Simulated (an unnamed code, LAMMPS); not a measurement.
# Molecular dynamics of amorphous carbon (64 atoms), part 3 of 3

How do the atoms of amorphous carbon (64 atoms) move, and what local order do they keep?

unnamed code; Kohn-Sham DFT, revPBE, PAW (set soft_2), plane waves.

The cell: 64 C. The quench rate of 100 K/ps is orders of magnitude faster than experiment. The starting topology of bonds comes from the classical model.

So far. Step 4 (Dynamics started at 600 K): Over the second half of 112 fs the temperature averages 1025 K with swings of 55 K r.m.s. The conserved energy stays within 0.40 meV/atom, peak to peak. The atoms reach a mean square displacement of 0.11 Å² at the end; the farthest move is 1.16 Å. The mean temperature of 1025 K lies well off the 600 K of the input: without a thermostat, the energy that the start releases heats the cell.

## Step 6: Single point at the last frame

The last frame is solved once more, with the analyses that the dynamics left out.

Input file input.yaml:

```yaml
crystal:
  lattice:
    - [7.5903, 0.0, 0.0]
    - [0.0, 7.5903, 0.0]
    - [0.0, 0.0, 7.5903]
  atoms:
    - { symbol: C, position: [0.55186, 0.10968, 0.93799] }
    - { symbol: C, position: [0.31132, 0.79846, 0.91045] }
    - { symbol: C, position: [0.93664, 0.14516, 0.43621] }
    - { symbol: C, position: [0.40998, 0.93393, 0.62964] }
    - { symbol: C, position: [0.01497, 0.52751, 0.57312] }
    - { symbol: C, position: [0.39892, 0.9253, 0.31606] }
    - { symbol: C, position: [0.48676, 0.55569, 0.0361] }
    - { symbol: C, position: [0.40834, 0.3602, 0.73918] }
    - { symbol: C, position: [0.62937, 0.40769, 0.05157] }
    - { symbol: C, position: [0.89188, 0.1954, 0.09812] }
    - { symbol: C, position: [0.3593, 0.04579, 0.47936] }
    - { symbol: C, position: [0.83817, 0.43848, 0.58798] }
    - { symbol: C, position: [0.908, 0.98013, 0.35924] }
    - { symbol: C, position: [0.07737, 0.86452, 0.68971] }
    - { symbol: C, position: [0.22979, 0.80909, 0.07535] }
    - { symbol: C, position: [0.81985, 0.22948, 0.59069] }
    - { symbol: C, position: [0.89071, 0.77858, 0.07013] }
    - { symbol: C, position: [0.76308, 0.69103, 0.76411] }
    - { symbol: C, position: [0.54503, 0.22747, 0.78076] }
    - { symbol: C, position: [0.21957, 0.3307, 0.8112] }
    - { symbol: C, position: [0.92054, 0.94701, 0.73031] }
    - { symbol: C, position: [0.05821, 0.90382, 0.08995] }
    - { symbol: C, position: [0.98145, 0.80695, 0.38219] }
    - { symbol: C, position: [0.04105, 0.53579, 0.2314] }
    - { symbol: C, position: [0.00172, 0.5279, 0.89887] }
    - { symbol: C, position: [0.45631, 0.60199, 0.20724] }
    - { symbol: C, position: [0.25945, 0.92688, 0.77307] }
    - { symbol: C, position: [0.55627, 0.49915, 0.33585] }
    - { symbol: C, position: [0.212, 0.32613, 0.00905] }
    - { symbol: C, position: [0.60373, 0.95791, 0.61208] }
    - { symbol: C, position: [0.72898, 0.88677, 0.7595] }
    - { symbol: C, position: [0.68403, 0.31095, 0.9038] }
    - { symbol: C, position: [0.42741, 0.35406, 0.4094] }
    - { symbol: C, position: [0.95312, 0.13637, 0.78811] }
    - { symbol: C, position: [0.40953, 0.63514, 0.88548] }
    - { symbol: C, position: [0.25576, 0.66437, 0.44412] }
    - { symbol: C, position: [0.14517, 0.49398, 0.41954] }
    - { symbol: C, position: [0.86866, 0.65237, 0.90784] }
    - { symbol: C, position: [0.628, 0.13455, 0.26313] }
    - { symbol: C, position: [0.78584, 0.25461, 0.23901] }
    - { symbol: C, position: [0.10254, 0.46584, 0.066] }
    - { symbol: C, position: [0.51383, 0.18305, 0.44718] }
    - { symbol: C, position: [0.71366, 0.96082, 0.27563] }
    - { symbol: C, position: [0.4082, 0.55941, 0.71946] }
    - { symbol: C, position: [0.6669, 0.95607, 0.9369] }
    - { symbol: C, position: [0.61588, 0.86771, 0.41186] }
    - { symbol: C, position: [0.94597, 0.6918, 0.24361] }
    - { symbol: C, position: [0.21498, 0.15747, 0.1166] }
    - { symbol: C, position: [0.72865, 0.88195, 0.09171] }
    - { symbol: C, position: [0.14083, 0.14756, 0.72835] }
    - { symbol: C, position: [0.63447, 0.15622, 0.6167] }
    - { symbol: C, position: [0.10392, 0.47944, 0.7503] }
    - { symbol: C, position: [0.50733, 0.15403, 0.12336] }
    - { symbol: C, position: [0.04454, 0.07584, 0.13875] }
    - { symbol: C, position: [0.32266, 0.73938, 0.25959] }
    - { symbol: C, position: [0.40969, 0.69268, 0.56953] }
    - { symbol: C, position: [0.58851, 0.6702, 0.47898] }
    - { symbol: C, position: [0.07665, 0.74408, 0.53685] }
    - { symbol: C, position: [0.85056, 0.23213, 0.93553] }
    - { symbol: C, position: [0.35624, 0.06665, 0.16902] }
    - { symbol: C, position: [0.71718, 0.59379, 0.61022] }
    - { symbol: C, position: [0.69421, 0.42421, 0.2268] }
    - { symbol: C, position: [0.17987, 0.16218, 0.51584] }
    - { symbol: C, position: [0.23644, 0.32378, 0.43822] }
kpoints:
  mp_grid: { grid: [2, 2, 2] }
hamiltonian:
  xc: revpbe
scf:
  occupations: { method: gaussian, width: 0.05 }
output:
  forces: true
  stress: true
  populations: true
  dos:
    method: { smearing: { sigma: 0.1 } }
    de: 0.1
    projected: { site_lists: { C: [C] } }
  eigenvalues: true
  write_density: true
  write_potential: true
  volumetric_format: npy
  elf: true
```

Started as:

```console
dft run input.yaml --threads 4 --pin off --max-ram 8192MiB --backend cpu --events-out ev --progress --plain --runs-dir out
```

Numbers of over 12 decimals in the logs are rounded to 6 here.

Output:

```text
[...]
Crystal: 64 atoms, lattice volume = 437.297 Å³
Basis set: ecut = 420 eV, 8409 PW (Γ), exchange–correlation on 108×108×108 points (8 copies of the dense FFT grid, shifted against one another)
Bands: 192, of which v1, the nominal top of the filled ones, is band 128 counted from 1 (127 counted from 0)
Symmetry: 1 space group operations
[...]
k-points: 8
[...]
SCF iter   1: F=—  HF=-16061.713661 eV  |F-HF|=—  |Δ(HF+E_count)|=         —  Δρ=1.62e-2  dr2=2.65e0  ethr=1.77e-3  ⟨swp⟩=6.0  Hψ=6695  notcnv=0  defer=175
[...]
SCF iter  10: F=-16061.249538 eV  HF=-16061.249538 eV  |F-HF|=3.87e-9  |Δ(HF+E_count)|=   3.00e-8  Δρ=1.01e-6  dr2=1.22e-8  ethr=3.91e-11  ⟨swp⟩=18.4  Hψ=12707  notcnv=0
SCF 1 converged in 10 iterations: F = -16061.249538 eV  dr2 = 1.22e-8
[...]
SCF converged after 10 iterations
Free energy (F): -16061.249538 eV
[...]
Internal energy: -16061.241548 eV  (E = F + TS)
E sigma→0 (E₀):  -16061.245543 eV
Entropy (-TS):   -0.007990 eV (-0.125 meV/atom)
Fermi energy:    10.818993 eV
[...]
--- Forces (eV/Å), atoms counted from 1 ---
  atom   1  C      0.88214296    -0.53704717     0.50004893
  atom   2  C     -0.77421366     0.26052848     3.01742020
  atom   3  C     -0.49580266     1.52596476     1.23619856
  atom   4  C     -2.46857619    -3.70334482     0.95346981
  atom   5  C      2.79734288    -0.78723714     1.06980696
  atom   6  C     -1.32395590     0.23124134     0.66482014
  atom   7  C      0.87768508    -1.53615178     1.61329812
  atom   8  C     -2.49767891     1.07791763     0.33578500
  atom   9  C     -3.38530462     4.97892093     0.29001876
  atom  10  C      2.17063247    -1.37284877     1.51237578
  atom  11  C     -1.95844214    -0.82623616    -1.16745556
  atom  12  C     -0.45194184     0.28590031    -0.56578463
  atom  13  C     -1.60664856    -1.33806034     0.51845055
  atom  14  C      0.48740237    -0.71672035    -1.32730329
[...]
atom  63  C     -1.15996478    -1.58533918     0.59840398
  atom  64  C      3.67684047     3.91439208    -1.32858193
  max |Σ_I F_I| component: 1.82e-5 eV/Å
--- Stress (GPa, compression-positive) ---
        8.011210       4.150208      -2.586314
        4.150208       6.309648       1.946132
       -2.586313       1.946132       1.289574
  P = ⅓ Tr σ = 5.2035 GPa (52.035 kbar)
--- Band table (eV; the first three rows and the last of 8) ---
[...]
--- Löwdin populations: 64 sites ---
  site symbol       q [e]
     0      C      3.9630
     1      C      3.9633
     2      C      4.0346
[...]
63      C      3.9357
  spilling = 0.006202 (of n_electrons = 256.000000)
```

Wall time 23 s (4 threads of Arm Neoverse V2, shared host); peak memory 2.1 GiB; 91 s of CPU time.

Read from the output:

```
free energy                             : -16061.2495 eV
free energy per atom                    : -250.9570 eV/atom
SCF cycles                              : 10
pressure                                : 5.203 GPa
r.m.s. force component                  : 1.613 eV/Å
longest force                           : 6.028 eV/Å
Fermi energy                            : 10.82 eV
levels partly filled by over 2 per cent : 4
spilling of the projection              : 0.006202
```

Neighbours are counted within 1.85 Å (C-C), the cutoffs taken from the dynamics.

Length of the force by element and coordination:

| element | coordination | atoms | mean length of the force (eV/Å) | spread | least | most |
| --- | --- | --- | --- | --- | --- | --- |
| C | all | 64 | 2.58 | 1.08 | 0.778 | 6.03 |
| C | 2 | 1 | 2.03 | 0 | 2.03 | 2.03 |
| C | 3 | 44 | 2.69 | 1.12 | 0.778 | 6.03 |
| C | 4 | 19 | 2.34 | 0.965 | 0.957 | 4.68 |

The mean of these charges, 0.025 e, is only the charge that the projection spills.

Löwdin charges by element and coordination (they lack the spilled electrons, 0.025 e an atom on average):

| element | coordination | atoms | mean charge (e) | spread | least | most |
| --- | --- | --- | --- | --- | --- | --- |
| C | all | 64 | 0.0248 | 0.0241 | -0.0406 | 0.0916 |
| C | 2 | 1 | -0.0346 | 0 | -0.0346 | -0.0346 |
| C | 3 | 44 | 0.0197 | 0.0247 | -0.0406 | 0.0916 |
| C | 4 | 19 | 0.0397 | 0.0084 | 0.0174 | 0.0511 |

Density of states as counts of states in windows of 1 eV (from the Fermi level), total and the larger projections:

| from (eV) | to (eV) | total | C p | C s |
| --- | --- | --- | --- | --- |
| -14 | -13 | 9.6 | 5.2 | 4.4 |
| -13 | -12 | 10.7 | 6.6 | 4.0 |
| -12 | -11 | 10.8 | 7.3 | 3.4 |
| -11 | -10 | 11.7 | 8.9 | 2.7 |
| -10 | -9 | 15.1 | 12.4 | 2.6 |
| -9 | -8 | 16.5 | 14.2 | 2.1 |
| -8 | -7 | 18.7 | 16.7 | 1.9 |
| -7 | -6 | 20.3 | 18.6 | 1.5 |
| -6 | -5 | 21.6 | 20.3 | 1.3 |
| -5 | -4 | 17.6 | 16.6 | 0.9 |
| -4 | -3 | 16.3 | 15.4 | 0.8 |
| -3 | -2 | 11.1 | 10.4 | 0.6 |
| -2 | -1 | 10.1 | 9.5 | 0.5 |
| -1 | 0 | 8.3 | 7.7 | 0.5 |
| 0 | 1 | 7.3 | 6.7 | 0.5 |
| 1 | 2 | 9.0 | 8.0 | 0.8 |
| 2 | 3 | 10.3 | 8.8 | 1.2 |
| 3 | 4 | 11.1 | 9.2 | 1.4 |
| 4 | 5 | 10.3 | 7.8 | 1.8 |

Between -22 and -14 eV lie 57 more states.

The levels nearest the highest filled one (over half full), pooled over k-points and spins:

| level less the highest filled one (eV) | occupation |
| --- | --- |
| -0.135 | 2 |
| -0.0893 | 2.00 |
| -0.072 | 1.99 |
| -0.0609 | 1.98 |
| -0.0374 | 1.92 |
| 0 | 1.51 |
| 0.0605 | 0.308 |
| 0.0629 | 0.277 |
| 0.118 | 0.008 |
| 0.210 | 0 |
| 0.211 | 0 |
| 0.211 | 0 |

ELF in the ac plane at fractional y = 0.136, with atoms of C within 0.2 Å of it. It is the smooth field of the valence electrons, not physical close to the nuclei.

Values, 11 rows by 16 columns, each cell a mean:
```
0.13 0.06 0.08 0.13 0.10 0.04 0.22 0.68 0.50 0.36 0.53 0.19 0.30 0.61 0.58 0.34
0.58 0.51 0.38 0.36 0.17 0.03 0.21 0.73 0.85 0.67 0.32 0.09 0.15 0.53 0.74 0.53
0.78 0.77 0.32 0.62 0.43 0.06 0.07 0.38 0.63 0.63 0.40 0.13 0.08 0.39 0.53 0.25
0.43 0.61 0.63 0.69 0.30 0.04 0.03 0.08 0.40 0.61 0.45 0.56 0.49 0.49 0.57 0.41
0.21 0.57 0.74 0.63 0.52 0.34 0.30 0.25 0.46 0.59 0.36 0.65 0.65 0.58 0.59 0.32
0.72 0.81 0.55 0.49 0.77 0.63 0.76 0.80 0.57 0.70 0.44 0.20 0.26 0.61 0.62 0.44
0.64 0.53 0.44 0.39 0.32 0.29 0.50 0.62 0.64 0.80 0.51 0.15 0.09 0.36 0.48 0.42
0.24 0.14 0.11 0.12 0.18 0.19 0.14 0.14 0.55 0.62 0.37 0.56 0.33 0.21 0.33 0.37
0.54 0.66 0.69 0.59 0.77 0.66 0.63 0.56 0.63 0.75 0.42 0.54 0.40 0.33 0.28 0.41
0.71 0.72 0.83 0.31 0.70 0.65 0.70 0.65 0.27 0.68 0.42 0.13 0.32 0.60 0.60 0.88
0.40 0.41 0.58 0.57 0.59 0.31 0.23 0.59 0.83 0.75 0.34 0.07 0.35 0.76 0.64 0.51
```
Columns run along a (7.6 Å), rows up along c (7.6 Å). Atoms in or near the plane, at fractional coordinates: C at (0.55, 0.94), C at (0.94, 0.44), C at (0.95, 0.79), C at (0.63, 0.26), C at (0.21, 0.12), C at (0.14, 0.73), C at (0.63, 0.62), C at (0.51, 0.12), C at (0.18, 0.52).

Valence density in the ac plane at fractional y = 0.136, with atoms of C within 0.2 Å of it. It is the smooth field of the valence electrons, not physical close to the nuclei.

Values in e/Å³, 11 rows by 16 columns, each cell a mean:
```
0.2 0.1 0.1 0.1 0.1 0.1 0.1 0.6 1.7 1.5 0.8 0.3 0.3 0.7 0.7 0.4
0.8 0.5 0.4 0.3 0.1 0.1 0.1 0.5 1.3 1.2 0.5 0.2 0.2 0.5 1.2 1.3
1.6 1.6 1.5 1.0 0.3 0.1 0.1 0.3 0.7 0.8 0.5 0.2 0.1 0.4 1.1 1.6
0.5 1.0 1.5 1.0 0.3 0.1 0.1 0.1 0.5 1.2 1.4 0.8 0.5 0.5 0.6 0.5
0.3 0.6 1.3 1.2 0.6 0.3 0.3 0.3 0.6 1.3 1.5 1.0 0.7 0.7 0.6 0.4
0.8 0.8 1.3 1.5 1.1 0.8 1.0 1.3 1.4 1.0 0.5 0.2 0.3 0.6 1.3 1.3
0.8 0.4 0.4 0.4 0.3 0.4 0.6 0.9 1.2 1.0 0.5 0.2 0.2 0.5 1.3 1.5
0.2 0.1 0.1 0.1 0.2 0.2 0.2 0.3 0.7 1.4 1.5 1.0 0.4 0.3 0.4 0.4
0.7 0.7 0.7 0.8 0.9 1.0 1.0 0.9 1.3 1.9 1.5 0.9 0.5 0.4 0.4 0.5
1.4 1.4 1.7 1.8 1.9 1.3 1.3 1.9 1.8 1.3 0.5 0.2 0.3 0.8 1.3 1.5
0.5 0.4 0.6 0.8 0.7 0.3 0.3 0.9 1.7 1.2 0.4 0.2 0.3 0.8 1.0 0.7
```
Columns run along a (7.6 Å), rows up along c (7.6 Å). Atoms in or near the plane, at fractional coordinates: C at (0.55, 0.94), C at (0.94, 0.44), C at (0.95, 0.79), C at (0.63, 0.26), C at (0.21, 0.12), C at (0.14, 0.73), C at (0.63, 0.62), C at (0.51, 0.12), C at (0.18, 0.52).

Löwdin charges run from -0.04 to +0.09 e, about a mean that is the spilled charge alone. Within 0.4 eV of the Fermi level the largest share is C p (93 % of the projected weight).

The surroundings of C3, which has 2 bonded neighbours where the commonest count for C is 3, nearest first, numbered as they follow in the input and with coordinates relative to it.

| atom | x | y | z | distance (Å) | bonds | Löwdin charge (e) | Fx | Fy | Fz (eV/Å) |
| --- | --- | --- | --- | --- | --- | --- | --- | --- | --- |
| C3 | 0.00 | 0.00 | 0.00 | 0.00 | 2 | -0.03 | -0.50 | 1.53 | 1.24 |
| C13 | -0.22 | -1.25 | -0.58 | 1.40 | 3 | 0.03 | -1.61 | -1.34 | 0.52 |
| C16 | -0.89 | 0.64 | 1.17 | 1.60 | 3 | 0.03 | 2.58 | 1.16 | -0.69 |
| C63 | 1.85 | 0.13 | 0.60 | 1.95 | 3 | -0.01 | -1.16 | -1.59 | 0.60 |
| C40 | -1.14 | 0.83 | -1.50 | 2.06 | 3 | 0.05 | -0.02 | 0.43 | 3.96 |
| C54 | 0.82 | -0.53 | -2.26 | 2.46 | 3 | 0.01 | -0.57 | 1.73 | -2.10 |
| C43 | -1.69 | -1.40 | -1.22 | 2.51 | 4 | 0.04 | 2.42 | -1.44 | -0.51 |
| C12 | -0.75 | 2.23 | 1.15 | 2.62 | 3 | -0.02 | -0.45 | 0.29 | -0.57 |

The column of bonds counts only the pairs C-C within 1.85 Å; other neighbours, such as metal atoms beside each other in a compound, aren't counted, and periodic images can show an atom twice.

## Step 7: Results

```json
{"mean temperature, second half": "1025 K", "temperature swing, second half": "55.07 K", "slope of the conserved energy against time, by least squares": "-1.007 meV/atom/ps", "free energy per atom": "-250.9570 eV/atom", "pressure": "5.203 GPa", "r.m.s. force component": "1.613 eV/Å", "wall time of the 3 DFT runs": "2.8 min"}
```

What this shows: Over the second half of 112 fs the temperature averages 1025 K with swings of 55 K r.m.s. The conserved energy stays within 0.40 meV/atom, peak to peak. The mean temperature of 1025 K lies well off the 600 K of the input: without a thermostat, the energy that the start releases heats the cell. The count of bonds goes from 105 in the first frame to 105 in the last, by one set of cutoffs: 6 pairs passed out of them and 6 came within. The run spans 0.11 ps, too short for its means to be equilibrium values. Counting bonds as in the table, 69 % of C atoms have 3 bonded neighbours. Read as hybridisation, 30 % of the carbon is sp3 and 69 % sp2.

Counting bands leaves a spacing of only 0.060 eV (on the run's k-points), which the smearing bridges: 4 levels are partly filled by over 2 %, so a gap, if any, is small at this level.

Caveats: The starting topology of bonds comes from the classical model; in DFT 6 of its 105 bonded pairs passed out of the cutoffs and 6 came within them. The stress is far from hydrostatic: its diagonal is 8.0, 6.3, 1.3 GPa, compression counted positive. The dynamics ran on a 1×1×1 mesh and the single point on 2×2×2, so their forces and energies differ by that too. The pressure of 5.2 GPa is that of one thermal frame at a volume set beforehand, without the kinetic term.

[Logs are printed without paths, hosts, clocks, repeated set-up lines and the standing remarks that a program may print on its own settings, such as how far it seeks lower states.]

[Hosts, paths, dates, database ids (printed as entryN), source tags and the programs' standing remarks are cut or masked in the printed files.]
